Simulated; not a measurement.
System: GaP wire along [110], 10 atoms a period, H-terminated.

The structure is that after relaxation.

The cell holds 20 atoms: 10 H, 5 Ga and 5 P. Cell: a = 15.425 Å, b = 15.224 Å, c = 4.210 Å, α = 90.0°, β = 90.0°, γ = 90.0°. Vacuum lies along a and b. The structure's axis is c.

```xyz
20
Lattice="15.4250 0.0000 0.0000 0.0000 15.2240 0.0000 0.0000 0.0000 4.2096" Properties=species:S:1:pos:R:3
H     4.6373    5.2811    0.0000
Ga    5.6899    6.4364    0.0000
P     9.6316    4.8794    0.0000
H    10.4317    3.6987    0.0000
Ga   11.2488    6.6700    0.0000
H     3.5540    8.6247    1.0616
H    12.0125    6.7506    1.3382
P     6.8953   10.4466    2.1048
P     6.9432    6.5744    2.1048
H     7.5317    3.3036    2.1048
H     7.7748   11.5675    2.1048
Ga    8.3772    4.6257    2.1048
Ga    8.3209    8.5011    2.1048
H    12.0125    6.7506    2.8713
H     3.5540    8.6247    3.1480
P     4.4973    8.5816    0.0000
H     4.7094   11.9503    0.0000
Ga    5.6459   10.7006    0.0000
P     9.5683    8.4544    0.0000
H    10.2643    9.6994    0.0000
```

Level of theory: DFT PBE, plane waves, PAW; relaxation at a fixed period. Settings: stretch 1.04, cutoff 420 eV, 1×1×15 k-mesh, Fermi-Dirac occupations, smearing width 0.05 eV, PAW set soft 2. Values taken over the cell's volume include its vacuum.

**Question.** Give the electronic bands at this level of theory.

The 100 valence electrons fill 50 bands exactly, which allows a gap. On this path the gap is direct, 0.78 eV, with the valence top at Γ and the conduction bottom at Γ.

The electronic bands at the labelled points (eV, zero at the Fermi level; v1 is the highest filled band, c1 the lowest empty one):

```tsv
point	v4	v3	v2	v1	c1	c2	c3	c4
Γ	-2.04	-1.98	-1.95	-0.39	0.39	0.53	0.77	1.17
halfway	-2.52	-2.34	-2.16	-1.37	1.84	2.16	2.25	2.45
Z	-2.63	-2.61	-2.49	-1.98	1.39	2.06	2.32	2.39
```

The run (relaxation of atoms and bands, PBE, GaPH2, 20 atoms, k-mesh 1×1×15, cutoff 420 eV) took 2.8 min on 4 threads of Arm Neoverse V1, shared host.

[Logs are printed without paths, hosts, clocks, repeated set-up lines and the standing remarks that a program may print on its own settings, such as how far it seeks lower states.]

[Hosts, paths, dates, database ids (printed as entryN), source tags and the programs' standing remarks are cut or masked in the printed files.]
